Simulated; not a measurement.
## CuSe2 (1T sheet): how robust is the cRPA U?

Aim: hold the target of a cRPA run on CuSe2 (1T sheet) and move one thing at a time.

Method: constrained RPA on PBE, plane waves, PAW.

### 1. The structure

The cell holds 3 atoms: 1 Cu and 2 Se. Its edges and angles: a = 3.451 Å, b = 3.451 Å, c = 29.782 Å, α = 90.0°, β = 90.0°, γ = 120.0°. Vacuum lies along c.

The structure was relaxed with PBE. The structure was generated from a model, not taken from a measurement. The runs that relaxed it are not among those shown. The program's search for lower electronic states was switched off, so nothing shows that the state found is the lowest. The default PAW set here is soft_2. Its files were made with PBE. The Coulomb interaction is cut off across the vacuum.

### 2. Base: Cu d + anion p, bands v10 to c1, 6×6×1 mesh, medium accuracy

Constrained RPA screens the interaction with every transition except those inside the target bands, which a later many-body model would treat itself.

Contents of input.yaml:

```yaml
crystal:
  lattice:
    - [-2.44019308, 2.44019308, 0.0]
    - [0.0, -2.44019308, 2.44019308]
    - [17.19467229, 17.19467229, 17.19467229]
  atoms:
    - { symbol: Cu, position: [0.0, 0.0, 0.3188334172] }
    - { symbol: Se, position: [0.3333333333, 0.6666666667, 0.3674061846] }
    - { symbol: Se, position: [0.6666666667, 0.3333333333, 0.2702606498] }
  periodic: [true, true, false]
kpoints:
  mp_grid: { grid: [12, 12, 1] }
hamiltonian:
  xc: pbe
scf:
  occupations: { method: gaussian, width: 0.08 }
  n_extra_bands: 19
  max_iter: 150
  lower_state_search: "off"
output:
  crpa:
    kmesh: [6, 6, 1]
    target_bands: [v10, c1]
    projections: [{ species: Cu, l: d, shell: 3 }, { species: Se, l: p, shell: 4 }]
  local_orbitals:
    kmesh: [12, 12, 1]
    orbitals: [{ species: Cu, l: d, shell: 3 }, { species: Se, l: p, shell: 4 }]
    window: { bands: [v10, c1] }
    seedname: lo
```

Command:

```
$ dft run input.yaml --threads 8 --pin off --max-ram 14745MiB --backend cpu --events-out ev --progress --plain --runs-dir out
```

Numbers of over 12 decimals in the logs are rounded to 6 here.

Output:

```text
scf.n_extra_bands = 19 over 26 filled bands (N_el = 51.0): the run solves 45 bands
Engine: dft, aarch64-unknown-linux-gnu
Pseudopotentials: kind: paw
Pseudopotential: Cu, paw, valence charge 19, recommended cutoff 420 eV (normal), Cu.paw
Pseudopotential: Se, paw, valence charge 16, recommended cutoff 420 eV (normal), Se.paw
Functional definition: PBE
  parameter kappa = 0.804
  parameter beta = 0.066725
  exchange = pbe_x(kappa = kappa, mu = beta*pi^2/3)
  correlation = pbe_c(beta = beta)
Crystal: 3 atoms, lattice volume = 307.159 Å³
Basis set: ecut = 420 eV, 5943 PW (Γ)
Bands: 45, of which v1, the nominal top of the filled ones, is band 26 counted from 1 (25 counted from 0)
Symmetry: 12 space group operations
Space group: P-3m1 (ITA 164), of the structure as read, at distance tolerance 6.7e-5 Å
k-points: 19 of 144
Non-local potential: Cu, projectors of the file, l = 0: 3, l = 1: 2, l = 2: 3, l = 3: 1
Non-local potential: Se, projectors of the file, l = 0: 2, l = 1: 2, l = 2: 3, l = 3: 1
PAW form: soft (Blöchl's): semilocal exchange-correlation on the pseudo side does not see the compensation charge
PAW one-centre angular grid: Cu, 590 points (default); XC on 64 Gauss nodes
PAW one-centre angular grid: Se, 590 points (default); XC on 64 Gauss nodes
Initial density: superposition of atomic densities (neutral atoms: chi_scale 0, normalization atom), corrected by the library's trained network
Initial wavefunctions: pseudopotential atomic-orbital guess
Functional: x = pbe(κ = 0.804, μ = 0.219515), c = pbe(β = 0.066725)
SCF iter   1: F=—  HF=-17562.835818 eV  |F-HF|=—  |Δ(HF+E_count)|=         —  Δρ=2.69e-3  dr2=2.42e-2  ethr=1.77e-3  ⟨swp⟩=10.4  Hψ=5293  notcnv=0  defer=159
preconditioner: auto → LDOS  [metal: Δε(μ)=0.028 eV  Ē_g=13.576 eV  σ=0.080 eV  W_gap=0.19  n_scr=18 (ndim 8)  ℏωp=10.2 eV  f_vac=0.777  D(μ)=3.15/eV (n_scr^D=12)  β→1.0]
SCF iter   2: F=—  HF=-17562.825816 eV  |F-HF|=—  |Δ(HF+E_count)|=   1.00e-2  Δρ=1.65e-3  dr2=7.52e-3  ethr=4.74e-5  ⟨swp⟩=3.1  Hψ=1622  notcnv=0  defer=258
SCF iter   3: F=—  HF=-17562.824866 eV  |F-HF|=—  |Δ(HF+E_count)|=   9.50e-4  Δρ=5.23e-4  dr2=1.36e-3  ethr=1.47e-5  ⟨swp⟩=2.6  Hψ=965  notcnv=0  defer=258
SCF iter   4: F=—  HF=-17562.824963 eV  |F-HF|=—  |Δ(HF+E_count)|=   9.76e-5  Δρ=4.08e-4  dr2=3.49e-4  ethr=2.66e-6  ⟨swp⟩=3.0  Hψ=1049  notcnv=0  defer=258
SCF iter   5: F=—  HF=-17562.824943 eV  |F-HF|=—  |Δ(HF+E_count)|=   2.06e-5  Δρ=2.24e-4  dr2=8.14e-5  ethr=6.85e-7  ⟨swp⟩=2.6  Hψ=1166  notcnv=0  defer=258
SCF iter   6: F=—  HF=-17562.824971 eV  |F-HF|=—  |Δ(HF+E_count)|=   2.83e-5  Δρ=5.91e-5  dr2=9.34e-6  ethr=1.60e-7  ⟨swp⟩=2.8  Hψ=1430  notcnv=0  defer=258
[...]
Free energy (F): -17562.824998 eV
Harris-Foulkes:  -17562.824997 eV  (|F-HF|=1.28e-7)
Internal energy: -17562.813618 eV  (E = F + TS)
E sigma→0 (E₀):  -17562.819308 eV
Entropy (-TS):   -0.011379 eV (-3.793 meV/atom)
Fermi energy:    -5.384658 eV
--- Per-component energies (eV) ---
  E_band       = -1992.235661
  E_kinetic    = 532.487470
  E_local      = -147063.193575  (includes V_loc(G=0)·N_el)
  E_nonlocal   = -803.872311
  E_hartree    = 72830.249344
  E_xc         = -296.287003
  E_vxc        = -309.659976  (∫ρ·V_xc dr)
  E_paw        = -5482.479977  (= ΣΔE_a)
  E_vpaw       = -8.493015  (= ΣTr[D̂ρ^β])
  E_aug_tail   = -0.000904  (compensation charges beyond the density's cutoff)
  E_ewald      = 62720.283338
  E_smearing   = -0.011379  (= −TS)
  E_closure    = -0.000000  (closes the sum)
  Σ components = -17562.824998   (vs F -17562.824998, Δ=0.00e0)
--- Band table (eV; the first three rows and the last of 19) ---
  k-point 0: bands = [... 22 lower, -6.7610, -4.8553, -4.8553, -4.0338, -4.0338, -0.9845, -0.3773, 0.3477, ... 15 higher]
  k-point 1: bands = [... 22 lower, -6.6548, -5.3909, -5.0096, -4.5075, -4.0831, -0.7771, -0.2763, 0.5096, ... 15 higher]
  k-point 2: bands = [... 22 lower, -6.5284, -6.3315, -5.4413, -5.4045, -4.2041, -0.3391, 0.0038, 0.8986, ... 15 higher]
  k-point 18: bands = [... 22 lower, -8.5011, -7.7831, -7.7831, -5.5556, -5.5556, -0.3777, 1.8128, 1.8128, ... 15 higher]
  the weakly bound empty levels are not read free of the cell's end (no_gap_told)
--- cRPA (band scheme, projected local orbitals): target bands 17..27 (1-based), 11 Wannier function(s), 6×6×1 mesh, 54 bands' worth read of 59 solved, ecut_chi 136.0 eV, v(q+G=0) probe_charge, pair densities all_electron ---
  bands read: the sum over 54 bands ends inside a degenerate multiplet in 2 slots, whose members it reads at an even weight; the widest, k=14: bands 54 to 55 (counted from 1) at 1/2 each
  χ-basis size per q: N_G = 1095..1143
  window electrons = 19.0000, filled by tetrahedron_uncorrected; constrained ε̄⁻¹(q = 0, 0) head = 0.776582; min gauge Gram eig = 0.6508
  Kanamori averages over each shell's own Wannier functions (sites counted from 0, functions from 1):
  Each shell's averages of U are screened by what lies outside the whole window alone: parameters of one model of all the shells.
    Site 0, 3D, 5 of 5 d orbitals (Wannier functions 1, 2, 3, 4, 5; wannier90's mr 1, 2, 3, 4, 5):
      screened: U = 9.8022 eV, U' = 8.2166 eV, J = 0.7929 eV
      screened, to within: U = 1.6e-2 eV, U' = 1.6e-2 eV, J = 1.4e-3 eV
      bare: V = 27.4460 eV, V' = 25.5393 eV, J = 0.9509 eV
    Site 1, 4P, 3 of 3 p orbitals (Wannier functions 6, 7, 8; wannier90's mr 1, 2, 3):
      screened: U = 5.6225 eV, U' = 4.7324 eV, J = 0.3997 eV
      screened, to within: U = 1.3e-2 eV, U' = 1.3e-2 eV, J = 7.4e-4 eV
      bare: V = 11.2027 eV, V' = 9.8469 eV, J = 0.6010 eV
    Site 2, 4P, 3 of 3 p orbitals (Wannier functions 9, 10, 11; wannier90's mr 1, 2, 3):
      screened: U = 5.6225 eV, U' = 4.7324 eV, J = 0.3997 eV
      screened, to within: U = 1.3e-2 eV, U' = 1.3e-2 eV, J = 7.4e-4 eV
      bare: V = 11.2027 eV, V' = 9.8469 eV, J = 0.6010 eV
  Hermiticity witness max|P − P†| over intra, direct and exchange elements: 8.88e-15 eV (screened), 8.89e-16 eV (bare)
  Reality witness max|Im| over intra, direct and exchange elements: 1.30e-11 eV (screened), 3.35e-12 eV (bare)
[key lines of the parts left out:]
SCF converged after 8 iterations
```

It took 8.6 min on 8 threads of Arm Neoverse V2, shared host; peak memory 3.2 GiB.

Numbers from this step:

```yaml
u: 9.802 eV
u_prime_inter_orbital: 8.217 eV
j: 0.7929 eV
bare_v: 27.45 eV
bare_j: 0.9509 eV
stated_bound_on_u: 0.01597 eV
u_over_bare_v: 0.3571
electrons_in_the_window: 19.00
head_of_the_constrained_inverse_dielectric_matrix: 0.7766
least_eigenvalue_of_the_projection_s_overlap: 0.6508
target_functions: 11
bands_in_the_sums: 54
r_m_s_miss_of_the_model_bands: 2.29e-4 eV
width_of_the_target_bands: 7.327 eV
weight_of_the_projected_orbitals_in_the_window: 0.9568
```

On the Cu d shell, screening brings the on-site interaction from 27.4 eV down to U = 9.80 eV.

### 3. Changed: 3×3×1 mesh

input.yaml, the sections that differ from step 2:

```yaml
output:
  crpa:
    kmesh: [3, 3, 1]
    target_bands: [v10, c1]
    projections: [{ species: Cu, l: d, shell: 3 }, { species: Se, l: p, shell: 4 }]
# crystal, kpoints, hamiltonian, scf: as in step 2
```

Output:

```text
[...]
Crystal: 3 atoms, lattice volume = 307.159 Å³
Basis set: ecut = 420 eV, 5943 PW (Γ)
Bands: 45, of which v1, the nominal top of the filled ones, is band 26 counted from 1 (25 counted from 0)
Symmetry: 12 space group operations
[...]
k-points: 19 of 144
[...]
SCF iter   1: F=—  HF=-17562.835818 eV  |F-HF|=—  |Δ(HF+E_count)|=         —  Δρ=2.69e-3  dr2=2.42e-2  ethr=1.77e-3  ⟨swp⟩=10.4  Hψ=5293  notcnv=0  defer=159
[...]
SCF iter   8: F=-17562.824998 eV  HF=-17562.824997 eV  |F-HF|=1.28e-7  |Δ(HF+E_count)|=   4.59e-6  Δρ=6.06e-6  dr2=8.52e-8  ethr=1.96e-10  ⟨swp⟩=20.5  Hψ=6773  notcnv=0
SCF 1 converged in 8 iterations: F = -17562.824998 eV  dr2 = 8.52e-8
[...]
NSCF: frozen V_eff on 3 k-points
[...]
cRPA screening: q 1/9
cRPA screening: q 2/9
cRPA screening: q 6/9 (q-point 5)
cRPA screening: q 8/9 (q-point 6)
SCF converged after 8 iterations
[...]
k-point 2: bands = [... 22 lower, -6.5284, -6.3315, -5.4413, -5.4045, -4.2041, -0.3391, 0.0038, 0.8986, ... 15 higher]
  k-point 18: bands = [... 22 lower, -8.5011, -7.7831, -7.7831, -5.5556, -5.5556, -0.3777, 1.8128, 1.8128, ... 15 higher]
  the weakly bound empty levels are not read free of the cell's end (no_gap_told)
[...]
χ-basis size per q: N_G = 1095..1143
[...]
screened: U = 9.4577 eV, U' = 7.8724 eV, J = 0.7925 eV
      screened, to within: U = 1.8e-2 eV, U' = 1.8e-2 eV, J = 1.6e-3 eV
      bare: V = 27.4610 eV, V' = 25.5545 eV, J = 0.9507 eV
    Site 1, 4P, 3 of 3 p orbitals (Wannier functions 6, 7, 8; wannier90's mr 1, 2, 3):
      screened: U = 5.4815 eV, U' = 4.5719 eV, J = 0.4069 eV
      screened, to within: U = 1.3e-2 eV, U' = 1.3e-2 eV, J = 9.6e-4 eV
      bare: V = 11.4199 eV, V' = 10.0411 eV, J = 0.6098 eV
    Site 2, 4P, 3 of 3 p orbitals (Wannier functions 9, 10, 11; wannier90's mr 1, 2, 3):
      screened: U = 5.4815 eV, U' = 4.5719 eV, J = 0.4069 eV
      screened, to within: U = 1.3e-2 eV, U' = 1.3e-2 eV, J = 9.6e-4 eV
      bare: V = 11.4199 eV, V' = 10.0411 eV, J = 0.6098 eV
[...]
[key lines of the parts left out:]
Free energy (F): -17562.824998 eV
Fermi energy:    -5.384658 eV
```

The job ended after 57 s (8 threads; peak memory 3 GiB).

This step gave:

```
U                                                 : 9.458 eV
U prime (inter-orbital)                           : 7.872 eV
J                                                 : 0.7925 eV
bare V                                            : 27.46 eV
bare J                                            : 0.9507 eV
stated bound on U                                 : 0.01724 eV
U over bare V                                     : 0.3444
electrons in the window                           : 19.00
head of the constrained inverse dielectric matrix : 0.6876
least eigenvalue of the projection's overlap      : 0.6750
target functions                                  : 11
bands in the sums                                 : 54
width of the target bands                         : 7.327 eV
weight of the projected orbitals in the window    : 0.9568
```

On the Cu d shell, screening brings the on-site interaction from 27.5 eV down to U = 9.46 eV.

### 4. Changed: accuracy high

Edit input.yaml of step 3 so:

```diff
@@ -21,4 +21,5 @@
   crpa:
-    kmesh: [3, 3, 1]
+    kmesh: [6, 6, 1]
     target_bands: [v10, c1]
     projections: [{ species: Cu, l: d, shell: 3 }, { species: Se, l: p, shell: 4 }]
+    accuracy: high
```

Output:

```text
[...]
Crystal: 3 atoms, lattice volume = 307.159 Å³
Basis set: ecut = 420 eV, 5943 PW (Γ)
Bands: 45, of which v1, the nominal top of the filled ones, is band 26 counted from 1 (25 counted from 0)
Symmetry: 12 space group operations
[...]
k-points: 19 of 144
[...]
screened: U = 5.6226 eV, U' = 4.7325 eV, J = 0.3997 eV
      screened, to within: U = 1.5e-3 eV, U' = 1.5e-3 eV, J = 9.9e-5 eV
      bare: V = 11.2027 eV, V' = 9.8469 eV, J = 0.6010 eV
    Site 2, 4P, 3 of 3 p orbitals (Wannier functions 9, 10, 11; wannier90's mr 1, 2, 3):
      screened: U = 5.6226 eV, U' = 4.7325 eV, J = 0.3997 eV
      screened, to within: U = 1.5e-3 eV, U' = 1.5e-3 eV, J = 9.9e-5 eV
      bare: V = 11.2027 eV, V' = 9.8469 eV, J = 0.6010 eV
[...]
[key lines of the parts left out:]
SCF converged after 8 iterations
Free energy (F): -17562.824998 eV
Fermi energy:    -5.384658 eV
```

The job ended after 9.9 min (8 threads; peak memory 3.3 GiB; 76 min of CPU time).

Numbers from this step:

| Quantity | Value |
| --- | --- |
| U | 9.803 eV |
| U prime (inter-orbital) | 8.217 eV |
| J | 0.7929 eV |
| bare V | 27.45 eV |
| bare J | 0.9509 eV |
| stated bound on U | 0.001989 eV |
| U over bare V | 0.3572 |
| electrons in the window | 19.00 |
| head of the constrained inverse dielectric matrix | 0.7766 |
| least eigenvalue of the projection's overlap | 0.6508 |
| target functions | 11 |
| bands in the sums | 54 |
| width of the target bands | 7.327 eV |
| weight of the projected orbitals in the window | 0.9568 |

On the Cu d shell, screening brings the on-site interaction from 27.4 eV down to U = 9.80 eV.

### 5. Changed: sums over states on smooth products

Edit input.yaml of step 4 so:

```diff
@@ -24,2 +24,5 @@
     projections: [{ species: Cu, l: d, shell: 3 }, { species: Se, l: p, shell: 4 }]
-    accuracy: high
+    accuracy: sum_over_states
+    pair_densities: pseudo
+    n_empty_bands: 52
+    ecut_chi: 136
```

Output:

```text
[...]
Crystal: 3 atoms, lattice volume = 307.159 Å³
Basis set: ecut = 420 eV, 5943 PW (Γ)
Bands: 45, of which v1, the nominal top of the filled ones, is band 26 counted from 1 (25 counted from 0)
Symmetry: 12 space group operations
[...]
k-points: 19 of 144
[...]
screened: U = 11.7915 eV, U' = 9.9197 eV, J = 0.9328 eV
      bare: V = 27.4460 eV, V' = 25.5393 eV, J = 0.9509 eV
    Site 1, 4P, 3 of 3 p orbitals (Wannier functions 6, 7, 8; wannier90's mr 1, 2, 3):
      screened: U = 5.8692 eV, U' = 4.8188 eV, J = 0.4691 eV
      bare: V = 11.2027 eV, V' = 9.8469 eV, J = 0.6010 eV
    Site 2, 4P, 3 of 3 p orbitals (Wannier functions 9, 10, 11; wannier90's mr 1, 2, 3):
      screened: U = 5.8692 eV, U' = 4.8188 eV, J = 0.4691 eV
      bare: V = 11.2027 eV, V' = 9.8469 eV, J = 0.6010 eV
[...]
[key lines of the parts left out:]
SCF converged after 8 iterations
Free energy (F): -17562.824998 eV
Fermi energy:    -5.384658 eV
```

Run time: 25 s. Hardware: 8 threads; peak memory 1.1 GiB.

This variant gives U = 11.79 eV against 9.80 eV. It is a finite sum over empty states with no bound on its error and stays out of the table below.

### 6. Changed: one k-point

Edit input.yaml of step 5 so:

```diff
@@ -21,8 +21,4 @@
   crpa:
-    kmesh: [6, 6, 1]
+    kmesh: [1, 1, 1]
     target_bands: [v10, c1]
     projections: [{ species: Cu, l: d, shell: 3 }, { species: Se, l: p, shell: 4 }]
-    accuracy: sum_over_states
-    pair_densities: pseudo
-    n_empty_bands: 52
-    ecut_chi: 136
```

Output:

```text
[...]
Crystal: 3 atoms, lattice volume = 307.159 Å³
Basis set: ecut = 420 eV, 5943 PW (Γ)
Bands: 45, of which v1, the nominal top of the filled ones, is band 26 counted from 1 (25 counted from 0)
Symmetry: 12 space group operations
[...]
k-points: 19 of 144
[...]
screened: U = 3.4822 eV, U' = 2.4516 eV, J = 0.4511 eV
      screened, to within: U = 1.1e-2 eV, U' = 1.1e-2 eV, J = 2.0e-3 eV
      bare: V = 13.9755 eV, V' = 12.4931 eV, J = 0.7174 eV
    Site 2, 4P, 3 of 3 p orbitals (Wannier functions 9, 10, 11; wannier90's mr 1, 2, 3):
      screened: U = 3.4822 eV, U' = 2.4516 eV, J = 0.4511 eV
      screened, to within: U = 1.1e-2 eV, U' = 1.1e-2 eV, J = 2.0e-3 eV
      bare: V = 13.9755 eV, V' = 12.4931 eV, J = 0.7174 eV
[...]
[key lines of the parts left out:]
SCF converged after 8 iterations
Free energy (F): -17562.824998 eV
Fermi energy:    -5.384658 eV
```

Run time: 12 s. Hardware: 8 threads; peak memory 2.8 GiB.

The run ended normally, though the input holds a fault or crude settings.

The fault put into this input: one k-point. It printed U = 6.74 eV, which is no property of the model meant.

### 7. Changed: r2SCAN

This step: constrained RPA on r2SCAN, plane waves, PAW.

Edit input.yaml of step 6 so:

```diff
@@ -13,3 +13,3 @@
 hamiltonian:
-  xc: pbe
+  xc: r2scan
 scf:
@@ -21,3 +21,3 @@
   crpa:
-    kmesh: [1, 1, 1]
+    kmesh: [6, 6, 1]
     target_bands: [v10, c1]
```

Output:

```text
[...]
Crystal: 3 atoms, lattice volume = 307.159 Å³
Basis set: ecut = 500 eV, 7813 PW (Γ), exchange–correlation on 108×108×900 points (64 copies of the dense FFT grid, shifted against one another)
Bands: 45, of which v1, the nominal top of the filled ones, is band 26 counted from 1 (25 counted from 0)
Symmetry: 12 space group operations
[...]
k-points: 19 of 144
[...]
screened: U = 5.9097 eV, U' = 4.9935 eV, J = 0.4117 eV
      screened, to within: U = 1.4e-2 eV, U' = 1.4e-2 eV, J = 7.7e-4 eV
      bare: V = 11.2915 eV, V' = 9.9205 eV, J = 0.6087 eV
    Site 2, 4P, 3 of 3 p orbitals (Wannier functions 9, 10, 11; wannier90's mr 1, 2, 3):
      screened: U = 5.9097 eV, U' = 4.9935 eV, J = 0.4117 eV
      screened, to within: U = 1.4e-2 eV, U' = 1.4e-2 eV, J = 7.7e-4 eV
      bare: V = 11.2915 eV, V' = 9.9205 eV, J = 0.6087 eV
[...]
[key lines of the parts left out:]
SCF converged after 10 iterations
Free energy (F): -17586.964197 eV
Fermi energy:    -5.606238 eV
```

It took 18 min on 8 threads; peak memory 4.1 GiB.

Numbers from this step:

| Quantity | Value |
| --- | --- |
| U | 10.36 eV |
| U prime (inter-orbital) | 8.756 eV |
| J | 0.8044 eV |
| bare V | 27.63 eV |
| bare J | 0.9600 eV |
| stated bound on U | 0.01687 eV |
| U over bare V | 0.3751 |
| electrons in the window | 19.00 |
| head of the constrained inverse dielectric matrix | 0.7885 |
| least eigenvalue of the projection's overlap | 0.6640 |
| target functions | 11 |
| bands in the sums | 54 |
| width of the target bands | 7.528 eV |
| weight of the projected orbitals in the window | 0.9582 |

On the Cu d shell, screening brings the on-site interaction from 27.6 eV down to U = 10.36 eV.

### 8. Side by side

Times are wall times on 8 threads of Arm Neoverse V2, shared host, good to a factor of about two.

| run | bare V (eV) | U (eV) | J (eV) | bound on U (eV) | width (eV) | time |
| --- | --- | --- | --- | --- | --- | --- |
| target window | 27.45 | 9.802 | 0.793 | 0.0160 | 7.33 | 8.6 min |
| 3×3×1 mesh | 27.46 | 9.458 | 0.792 | 0.0172 | 7.33 | 57 s |
| accuracy high | 27.45 | 9.803 | 0.793 | 0.0020 | 7.33 | 9.9 min |
| r2SCAN | 27.63 | 10.362 | 0.804 | 0.0169 | 7.53 | 18 min |

### 9. Results

```yaml
target_window: U 9.80 eV, J 0.79 eV
3x3x1_mesh: U 9.46 eV, J 0.79 eV
accuracy_high: U 9.80 eV, J 0.79 eV
r2scan: U 10.36 eV, J 0.80 eV
```

In words: 3×3×1 mesh moves U by −0.34 eV at 0.11 times the time. Accuracy high moves U by +0.001 eV (within the solver's bounds, for the mean over orbitals). r2SCAN moves U by +0.56 eV at 2.1 times the time. The printed bound covers the solver alone, not the mesh, and no denser mesh than the base was run. The parent state is non-magnetic and the interaction static (zero frequency); U depends on the window and the orbitals, so it belongs to this model alone. A window that holds the anion p bands defines a model with explicit ligands; its U belongs to that model and is not the U of DFT+U.

[Paths, hosts, dates, memory and timing lines, banners, echoed tables and standing remarks are left out of the program output.]

[Logs are printed without paths, hosts, clocks, repeated set-up lines and the standing remarks that a program may print on its own settings, such as how far it seeks lower states.]

[Runs of the session that timed out or met a known fault of the program may be left out.]

[Hosts, paths, dates, database ids (printed as entryN), source tags and the programs' standing remarks are cut or masked in the printed files.]
